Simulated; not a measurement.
# HfSeS monolayer, Janus: energy less the reference against strain, fitted and tested on a withheld row

System: HfSeS monolayer, Janus, 1 Hf, 1 S and 1 Se in the cell. From the study “HfSeS monolayer, Janus under uniaxial strain along a, the zigzag direction, with the width clamped”.

Method: DFT LDA, scalar-relativistic, plane waves, PAW; PAW set soft_1. Settings shared by all rows: cutoff 420 eV. The width is clamped, so the contraction across the strain that a free sheet shows is left out. Spin-orbit coupling is left out, which can matter for the heavy elements here. The starting cell was built on a prototype and not taken from a measurement. The PAW files were made for PBE; the program adapts parts of them to the functional of the run, but their partial waves stay those of PBE, an approximation that was not tested in this session. Only the zone centre was solved, so an instability at another wavevector cannot show here.

Energies are extrapolated to zero smearing, and E0 is that at rest; the cell is clamped and the atoms are relaxed.

Results; the value marked ? is withheld:

```tsv
strain (%)	energy less the reference (meV/atom)
-3	9.01
-2	3.92
-1	0.96
0	0.00
1	0.93
2	?
3	8.03
4	14.01
5	21.49
```

**Question.** Choose a law, fit it, and give the withheld energy less the reference (strain = 2 %).

**Law.** Counted from rest, the energy starts with the square of the strain, and a cubic term holds the first anharmonic part. In symbols, E = c2 x² + c3 x³, x in %, with energy less the reference in meV/atom.

**Fit.** Least squares on 7 rows gives c2 = 0.94701 and c3 = -0.017595.

```tsv
strain (%)	computed	fit	computed − fit
-3	9.01	8.998	0.012
-2	3.92	3.929	-0.009
-1	0.96	0.965	-0.005
1	0.93	0.929	0.001
3	8.03	8.048	-0.018
4	14.01	14.026	-0.016
5	21.49	21.476	0.014
```

The cubic term is negative, so stretching costs less than compression of the same size.

**Prediction.** At strain = 2 % the law predicts 3.647 meV/atom. The computed value is 3.64 meV/atom, within one unit of its last digit of the prediction. The row lies between fitted rows, so this is an interpolation. The miss is of the size of the rounding of the printed values.

Wall times in the study that this comes from, which may hold more runs than are used here (LDA, HfSeS, 3 atoms, cutoff 420 eV), all on 8 threads of Arm Neoverse V1, shared host:

| run | k-mesh | runs | wall time |
| --- | --- | --- | --- |
| cell relaxation | 6×6×1 | 1 | 8.2 s |
| cell relaxation | 12×12×1 | 2 | 9.1 to 24 s each |
| DFPT phonons | 12×12×1 | 9 | 59 to 86 s each |
| relaxation of atoms | 12×12×1 | 8 | 30 to 37 s each |

[Logs are printed without paths, hosts, clocks, repeated set-up lines and the standing remarks that a program may print on its own settings, such as how far it seeks lower states.]

[Hosts, paths, dates, database ids (printed as entryN), source tags and the programs' standing remarks are cut or masked in the printed files.]
